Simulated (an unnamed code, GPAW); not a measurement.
## Cutoff, mesh and smearing for 1T-VSTe under 2H-WSe2, AA'

Wanted: a convergence study on the slab 1T-VSTe under 2H-WSe2, AA'.

Method: unnamed-code plane waves; layer without images along its normal, relaxation of atoms and in-plane cell, with D3(BJ) dispersion, in the first sound run; inputs show where later runs differ, in GPAW 26.7.0 and the unnamed code.

This is a report of a sequence of runs, with most program output left out.

## 1. The starting structure

The cell holds 6 atoms: 1 Te, 1 V, 1 S, 2 Se and 1 W. Cell: a = 3.353 Å, b = 3.352 Å, c = 26.236 Å, α = 90.0°, β = 90.0°, γ = 120.0°. Regions: layer 1: 1T-VSTe, 3 atoms (1 Te, 1 V and 1 S); layer 2: 2H-WSe2, 3 atoms (2 Se and 1 W). Vacuum lies along c.

## 2. Relaxing the atoms

Forces are removed first; all later runs use this geometry.

input.yaml reads:

```yaml
crystal:
  lattice:
    - [3.3525, 0.0, 0.0]
    - [-1.67625, 2.9033501662, 0.0]
    - [0.0, 0.0, 26.2357934867]
  atoms:
    - { symbol: Te, position: [0.6666666667, 0.3333333333, 0.3049269314] }
    - { symbol: V, position: [0.0, 0.0, 0.3801255914], spin: 1.0 }
    - { symbol: S, position: [0.3333333333, 0.6666666667, 0.4362530739] }
    - { symbol: Se, position: [0.0, 0.0, 0.5525064665] }
    - { symbol: W, position: [0.3333333333, 0.6666666667, 0.6237897675] }
    - { symbol: Se, position: [0.0, 0.0, 0.6950730686] }
  periodic: [true, true, false]
magnetization:
  spin_polarized: true
kpoints:
  mp_grid: { grid: [9, 9, 1] }
hamiltonian:
  xc: pbe
  dispersion: d3bj
scf:
  occupations: { method: fermi_dirac, width: 0.05 }
relax:
  f_tol: 0.01
  max_steps: 90
  cell: {}
```

The run is started by

```sh
$ dft run input.yaml --threads 4 --pin off --max-ram 8192MiB --backend cpu --events-out ev --progress --plain --runs-dir out
```

It took 2.4 min on 4 threads of Arm Neoverse V1, shared host; peak memory 1.2 GiB; 9.2 min of CPU time.

Relaxation path:

```csv
step,energy less that of the first step (eV),largest force component (eV/Å),volume (Å³)
1,0.0000,2.7161,430.92
2,-0.7709,0.7632,425.47
3,-0.8457,0.1943,418.10
4,-0.8246,0.2612,421.82
5,-0.8521,0.0340,422.53
6,-0.8533,0.0201,421.34
7,-0.8534,0.0027,421.19
8*,-0.8528,0.0027,421.19
```

Relaxation steps marked * repeat the geometry before them on a plane-wave basis chosen anew for their cell, so energy and pressure can jump there. Relaxation step 4 was tried and not accepted.

Forces are held to the 6 operations that the run works with; a distortion that breaks them can't arise in this run.

```
cell as run  before  after  change
      a (Å)   3.353  3.314  -1.1 %
      b (Å)   3.352  3.314  -1.1 %
```

The atoms that moved most (Å, along periodic axes as changes of fractional coordinates times the final cell, across vacuum about the mean position):

| atom | dx | dy | dz | length |
| --- | --- | --- | --- | --- |
| Se6 | 0.000 | 0.000 | -0.413 | 0.413 |
| Te1 | 0.000 | 0.000 | 0.314 | 0.314 |
| V2 | 0.000 | 0.000 | 0.251 | 0.251 |
| W5 | 0.000 | 0.000 | -0.218 | 0.218 |
| S3 | 0.000 | 0.000 | 0.084 | 0.084 |
| Se4 | 0.000 | 0.000 | -0.018 | 0.018 |

Final coordinates:

```xyz
6
Lattice="3.3144 0.0000 0.0000 -1.6572 2.8704 0.0000 0.0000 0.0000 44.2716" Properties=species:S:1:pos:R:3
Te    1.6572    0.9568    8.3137
V     0.0000    0.0000   10.2234
S     0.0000    1.9136   11.5299
Se    0.0000    0.0000   14.4777
W     0.0000    1.9136   16.1481
Se    0.0000    0.0000   17.8224
```

Numbers from this step:

- free energy: -32123.1620 eV
- smearing term TS: 0.01147 eV
- magnetization: 0.8043 μB
- absolute magnetization: 0.9560 μB
- site moments: -0.03505, 0.6742, 5.67e-4, -0.001104, -9.04e-4, 4.82e-4 μB
- symmetry operations: 6

Site moment by atom:

```csv
atom,site moment (μB)
Te1,-0.035
V2,0.674
S3,0.001
Se4,-0.001
W5,-0.001
Se6,0.000
```

The relaxation lowered the energy of the cell by 0.853 eV.

## 3. Plane waves, PBE

With the geometry fixed, the planar mean of the potential gives the vacuum level on each side.

This step: GPAW, PAW setups; slab in vacuum (GPAW 26.7.0).

The cell differs from the one that the last finished run ended in (c 44.272 → 25.509 Å).

run.py reads:

```python
import json
import numpy as np
from ase import Atoms
from gpaw import GPAW, PW

slab = Atoms(
    ['Te', 'V', 'S', 'Se', 'W', 'Se'],
    positions=[
        [1.65722, 0.95680, 8.00000],
        [0.00000, -0.00000, 9.90977],
        [-0.00000, 1.91359, 11.21620],
        [-0.00000, -0.00000, 14.16407],
        [-0.00000, 1.91359, 15.83443],
        [-0.00000, -0.00000, 17.50877]],
    cell=[[3.31444, 0.0, -0.0], [-1.65722, 2.87039, 0.0], [-0.0, 0.0, 25.5088]],
    pbc=[True, True, False],
    magmoms=[0.0, 1.0, 0.0, 0.0, 0.0, 0.0])

slab.calc = GPAW(mode=PW(400), xc='PBE', kpts={'size': (9, 9, 1), 'gamma': True},
                 occupations={'name': 'fermi-dirac', 'width': 0.05}, nbands='140%',
                 convergence={'density': 1e-05}, maxiter=200,
                 poissonsolver={'dipolelayer': 'xy'},
                 symmetry={'tolerance': 1e-3}, txt='slab.txt')
result = {}
energy = slab.get_potential_energy()
fermi = slab.calc.get_fermi_level()
v = slab.calc.get_electrostatic_potential().mean((0, 1)) - fermi
n = slab.calc.get_pseudo_density().mean((0, 1))
L = slab.cell[2, 2]
z = np.arange(len(v)) * L / len(v)
low, high = slab.positions[:, 2].min(), slab.positions[:, 2].max()
below, above = np.interp([low - 5.8, high + 5.8], z, v)
slopes = [np.interp(x, z, np.gradient(v, z)) for x in (low - 5.8, high + 5.8)]
eps = np.array([[slab.calc.get_eigenvalues(k, s) for k in range(len(slab.calc.get_ibz_k_points()))]
                for s in range(slab.calc.get_number_of_spins())]) - fermi
top, bottom = eps[eps < 0].max(), eps[eps > 0].min()
dipole = slab.get_dipole_moment()[2]
print(f'energy {energy:.4f} eV, Fermi level {fermi:.4f} eV, dipole {dipole:.5f} e A')
print(f'potential 5.8 A off the faces, from the Fermi level: lower {below:.4f} eV, upper {above:.4f} eV')
print(f'slope of the potential there: lower {slopes[0]:.5f}, upper {slopes[1]:.5f} eV/A')
print(f'nearest levels on the mesh: {top:.4f} and {bottom:.4f} eV')
print('magnetic moment', round(slab.get_magnetic_moment(), 3))
result.update(energy=energy, fermi=fermi, dipole=dipole, below=below, above=above, slopes=slopes, edges=[top, bottom],
              z=z.tolist(), v=v.tolist(), n=n.tolist(), positions=slab.positions.tolist(),
              forces=slab.get_forces(apply_constraint=False).tolist(), moments=slab.get_magnetic_moments().tolist())
json.dump(result, open('result.json', 'w'))
```

The run is started by

```sh
$ OMP_NUM_THREADS=1 OPENBLAS_NUM_THREADS=1 python run.py
```

This step gave:

| Property | Result |
| --- | --- |
| dipole along the normal | -0.03810 e·Å |
| levels nearest the Fermi level on the mesh | -0.1333, 9.61e-6 eV from the Fermi level |
| upper work function | 4.922 eV |
| lower work function | 4.200 eV |
| site moments | -0.03679, 0.7394, -0.005583, -9.24e-4, -0.001096, 3.84e-4 μB |
| sum of the site moments | 0.6953 μB |

The electrostatic potential energy of an electron (without an applied field's), less the Fermi level, planar mean oscillates, so the rows of the table below give means over windows of 1 Å about each position, cut where the curve ends. Its maxima inside the range that stand out by 2 % of the span (Å: eV): 9.0: -3.41, 10.5: -7.33, 12.6: 4.03, 14.9: -5.76, 16.8: -5.69. Its minima: 8.0: -24.6, 9.9: -13.7, 11.2: -17.5, 14.1: -20.4, 15.8: -21.6, 17.5: -20.4.

The electrostatic potential energy of an electron (without an applied field's), less the Fermi level, planar mean by z; means over each step:

z (Å), electrostatic potential energy of an electron (without an applied field's), less the Fermi level, planar mean (eV) and a bar from the least value:
```
        0        4.3 #############################
        1        4.2 #############################
        2        4.2 #############################
        3        4.2 #############################
        4        4.2 #############################
        5        4.2 #############################
        6        3.8 #############################
        7       -1.7 ######################
        8      -19.5 
        9       -5.8 #################
       10      -11.1 ##########
       11      -12.5 #########
       12       -0.4 #######################
       13        2.4 ###########################
       14      -13.8 #######
       15       -9.0 #############
       16      -16.9 ###
       17      -10.8 ###########
       18       -8.0 ##############
       19        4.0 #############################
       20        4.9 ##############################
       21        4.9 ##############################
       22        4.9 ##############################
       23        4.9 ##############################
       24        4.9 ##############################
       25        4.9 ##############################
```

The pseudo valence density, planar mean oscillates, so the rows of the table below give means over windows of 1 Å about each position, cut where the curve ends. Its maxima inside the range that stand out by 2 % of the span (Å: e/Å³): 7.4: 0.337, 8.5: 0.384, 10.0: 1.55, 13.8: 0.379, 15.7: 1.33, 17.9: 0.379. Its minima: 8.1: 0.131, 9.1: 0.311, 12.8: 0.0602, 14.2: 0.248, 17.4: 0.247.

Table of pseudo valence density, planar mean by z; means over each step:

```
z (Å)  pseudo valence density, planar mean (e/Å³)
    4                                      5.9e-5
    5                                      1.0e-3
    6                                      0.0176
    7                                       0.183
    8                                       0.239
    9                                       0.395
   10                                        1.11
   11                                       0.457
   12                                       0.215
   13                                       0.124
   14                                       0.319
   15                                       0.536
   16                                        1.01
   17                                       0.422
   18                                       0.279
   19                                      0.0445
   20                                     0.00231
   21                                      1.2e-4
```

Site moment by atom:

| atom | site moment (μB) |
| --- | --- |
| Te1 | -0.037 |
| V2 | 0.739 |
| S3 | -0.006 |
| Se4 | -0.001 |
| W5 | -0.001 |
| Se6 | 0.000 |

Force by atom:

```
atom  x (eV/Å)  y (eV/Å)  z (eV/Å)   size
 Te1     0.000     0.000    -0.162  0.162
  V2     0.000     0.000    -0.149  0.149
  S3     0.000     0.000     0.083  0.083
 Se4     0.000     0.000     0.020  0.020
  W5     0.000     0.000     0.076  0.076
 Se6     0.000     0.000     0.133  0.133
```

The potential is flat to 2.5e-5 eV/Å where it is read, so the vacuum is wide enough. The geometry is the other program's minimum (found with a dispersion term); here the largest force on a free atom is 0.16 eV/Å.

## 4. Cutoff 200

The cutoff limits how sharply the smooth valence waves can vary, which tells mostly near the atoms.

run.py, as its differences from that of step 3:

```diff
@@ -18,3 +18,3 @@
 
-slab.calc = GPAW(mode=PW(400), xc='PBE', kpts={'size': (9, 9, 1), 'gamma': True},
+slab.calc = GPAW(mode=PW(200), xc='PBE', kpts={'size': (9, 9, 1), 'gamma': True},
                  occupations={'name': 'fermi-dirac', 'width': 0.05}, nbands='140%',
```

The run finished. A setting was moved off its sound value on purpose, so it serves as a test and not as the result.

The fault put into the input: a cutoff under that of the base run: the energy of the cell lies 1.1 eV from the base value (ecut = 200).

The two runs compared:

| quantity | this run | sound run | difference |
| --- | --- | --- | --- |
| dipole along the normal (e·Å) | -0.038247 | -0.038102 | -1.5e-4 |
| upper work function (eV) | 4.9246 | 4.9219 | 0.00270 |
| lower work function (eV) | 4.1949 | 4.1999 | -0.00500 |
| sum of the site moments (μB) | 0.68285 | 0.69534 | -0.0125 |

## 5. Cutoff 300

run.py, as its differences from that of step 4:

```diff
@@ -18,3 +18,3 @@
 
-slab.calc = GPAW(mode=PW(200), xc='PBE', kpts={'size': (9, 9, 1), 'gamma': True},
+slab.calc = GPAW(mode=PW(300), xc='PBE', kpts={'size': (9, 9, 1), 'gamma': True},
                  occupations={'name': 'fermi-dirac', 'width': 0.05}, nbands='140%',
```

The run finished. A setting was moved off its sound value on purpose, so it serves as a test and not as the result.

The fault put into the input: a cutoff under that of the base run: the energy of the cell lies 0.22 eV from the base value (ecut = 300).

The two runs compared:

| quantity | this run | sound run | difference |
| --- | --- | --- | --- |
| dipole along the normal (e·Å) | -0.038203 | -0.038102 | -1.0e-4 |
| upper work function (eV) | 4.9192 | 4.9219 | -0.00270 |
| lower work function (eV) | 4.1962 | 4.1999 | -0.00372 |
| sum of the site moments (μB) | 0.68653 | 0.69534 | -0.00881 |

## 6. Cutoff 700: ecut = 700

run.py, as its differences from that of step 5:

```diff
@@ -18,3 +18,3 @@
 
-slab.calc = GPAW(mode=PW(300), xc='PBE', kpts={'size': (9, 9, 1), 'gamma': True},
+slab.calc = GPAW(mode=PW(700), xc='PBE', kpts={'size': (9, 9, 1), 'gamma': True},
                  occupations={'name': 'fermi-dirac', 'width': 0.05}, nbands='140%',
```

This step gave:

```
dipole along the normal                    : -0.03800 e·Å
levels nearest the Fermi level on the mesh : -0.1341, 5.86e-4 eV from the Fermi level
upper work function                        : 4.921 eV
site moments                               : -0.03693, 0.7410, -0.005644, -9.28e-4, -0.001097, 3.84e-4 μB
sum of the site moments                    : 0.6968 μB
```

The electrostatic potential energy of an electron (without an applied field's), less the Fermi level, planar mean oscillates, so the rows of the table below give means over windows of 1 Å about each position, cut where the curve ends. Its maxima inside the range that stand out by 2 % of the span (Å: eV): 9.0: -3.44, 10.6: -7.33, 12.6: 4.03, 14.9: -5.68, 16.7: -5.58. Its minima: 8.0: -24.6, 9.9: -13.7, 11.2: -17.5, 14.2: -20.5, 15.8: -21.5, 17.5: -20.4.

The electrostatic potential energy of an electron (without an applied field's), less the Fermi level, planar mean by z; means over each step:

```
z (Å)  electrostatic potential energy of an electron (without an applied field's), less the Fermi level, planar mean (eV)
    0                                                                                                                4.34
    1                                                                                                                4.20
    2                                                                                                                4.20
    3                                                                                                                4.20
    4                                                                                                                4.20
    5                                                                                                                4.18
    6                                                                                                                3.83
    7                                                                                                               -1.62
    8                                                                                                               -19.5
    9                                                                                                               -5.80
   10                                                                                                               -11.1
   11                                                                                                               -12.5
   12                                                                                                              -0.388
   13                                                                                                                2.43
   14                                                                                                               -13.8
   15                                                                                                               -8.94
   16                                                                                                               -16.9
   17                                                                                                               -10.8
   18                                                                                                               -7.99
   19                                                                                                                4.04
   20                                                                                                                4.87
   21                                                                                                                4.92
   22                                                                                                                4.92
   23                                                                                                                4.92
   24                                                                                                                4.92
   25                                                                                                                4.87
```

The pseudo valence density, planar mean oscillates, so the rows of the table below give means over windows of 2.23 Å about each position, cut where the curve ends. Its maxima inside the range that stand out by 2 % of the span (Å: e/Å³): 7.5: 0.339, 8.6: 0.386, 9.9: 1.59, 13.7: 0.375, 15.8: 1.38, 17.9: 0.379. Its minima: 8.0: 0.113, 9.1: 0.305, 12.6: 0.0590, 14.2: 0.221, 17.5: 0.214.

The pseudo valence density, planar mean by z; means over each step:

| z (Å) | pseudo valence density, planar mean (e/Å³) |
| --- | --- |
| 3.34 | 2.4e-5 |
| 5.57 | 0.0134 |
| 7.80 | 0.252 |
| 10.03 | 0.752 |
| 12.26 | 0.198 |
| 14.49 | 0.447 |
| 16.72 | 0.639 |
| 18.95 | 0.102 |
| 21.18 | 2.0e-4 |
| 23.41 | 0 |

Force by atom:

```
atom  x (eV/Å)  y (eV/Å)  z (eV/Å)   size
 Te1     0.000     0.000    -0.160  0.160
  V2     0.000     0.000    -0.155  0.155
  S3     0.000     0.000     0.088  0.088
 Se4     0.000     0.000     0.019  0.019
  W5     0.000     0.000     0.076  0.076
 Se6     0.000     0.000     0.132  0.132
```

The upper face's work function is 4.921 eV, against 4.922 eV in the first plane-wave PBE run at this geometry.

## 7. K mesh 3×3

The mesh in the plane samples the bands: a metal's Fermi level needs it dense, and band edges must lie on it.

run.py, as its differences from that of step 6:

```diff
@@ -18,3 +18,3 @@
 
-slab.calc = GPAW(mode=PW(700), xc='PBE', kpts={'size': (9, 9, 1), 'gamma': True},
+slab.calc = GPAW(mode=PW(400), xc='PBE', kpts={'size': (3, 3, 1), 'gamma': True},
                  occupations={'name': 'fermi-dirac', 'width': 0.05}, nbands='140%',
```

The run finished with changed settings (kpts = [3, 3]); it serves as a test.

The two runs compared:

| quantity | this run | sound run | difference |
| --- | --- | --- | --- |
| dipole along the normal (e·Å) | -0.036372 | -0.038102 | 0.00173 |
| upper work function (eV) | 4.9027 | 4.9219 | -0.0192 |
| lower work function (eV) | 4.2136 | 4.1999 | 0.0137 |
| sum of the site moments (μB) | 0.21839 | 0.69534 | -0.477 |

One result that differs is the sum of the site moments, 0.218 μB against 0.695 μB.

## 8. K mesh 5×5

run.py, as its differences from that of step 7:

```diff
@@ -18,3 +18,3 @@
 
-slab.calc = GPAW(mode=PW(400), xc='PBE', kpts={'size': (3, 3, 1), 'gamma': True},
+slab.calc = GPAW(mode=PW(400), xc='PBE', kpts={'size': (5, 5, 1), 'gamma': True},
                  occupations={'name': 'fermi-dirac', 'width': 0.05}, nbands='140%',
```

The run finished with changed settings (kpts = [5, 5]); it serves as a test.

Side by side:

| quantity | this run | sound run | difference |
| --- | --- | --- | --- |
| dipole along the normal (e·Å) | -0.037194 | -0.038102 | 9.1e-4 |
| upper work function (eV) | 5.0374 | 4.9219 | 0.116 |
| lower work function (eV) | 4.3327 | 4.1999 | 0.133 |
| sum of the site moments (μB) | 0.61162 | 0.69534 | -0.0837 |

The two runs differ clearly in the sum of the site moments: 0.612 μB against 0.695 μB.

(Part 1 of 2 ends here.)

[Logs are printed without paths, hosts, clocks, repeated set-up lines and the standing remarks that a program may print on its own settings, such as how far it seeks lower states.]

[Hosts, paths, dates, database ids (printed as entryN), source tags and the programs' standing remarks are cut or masked in the printed files.]
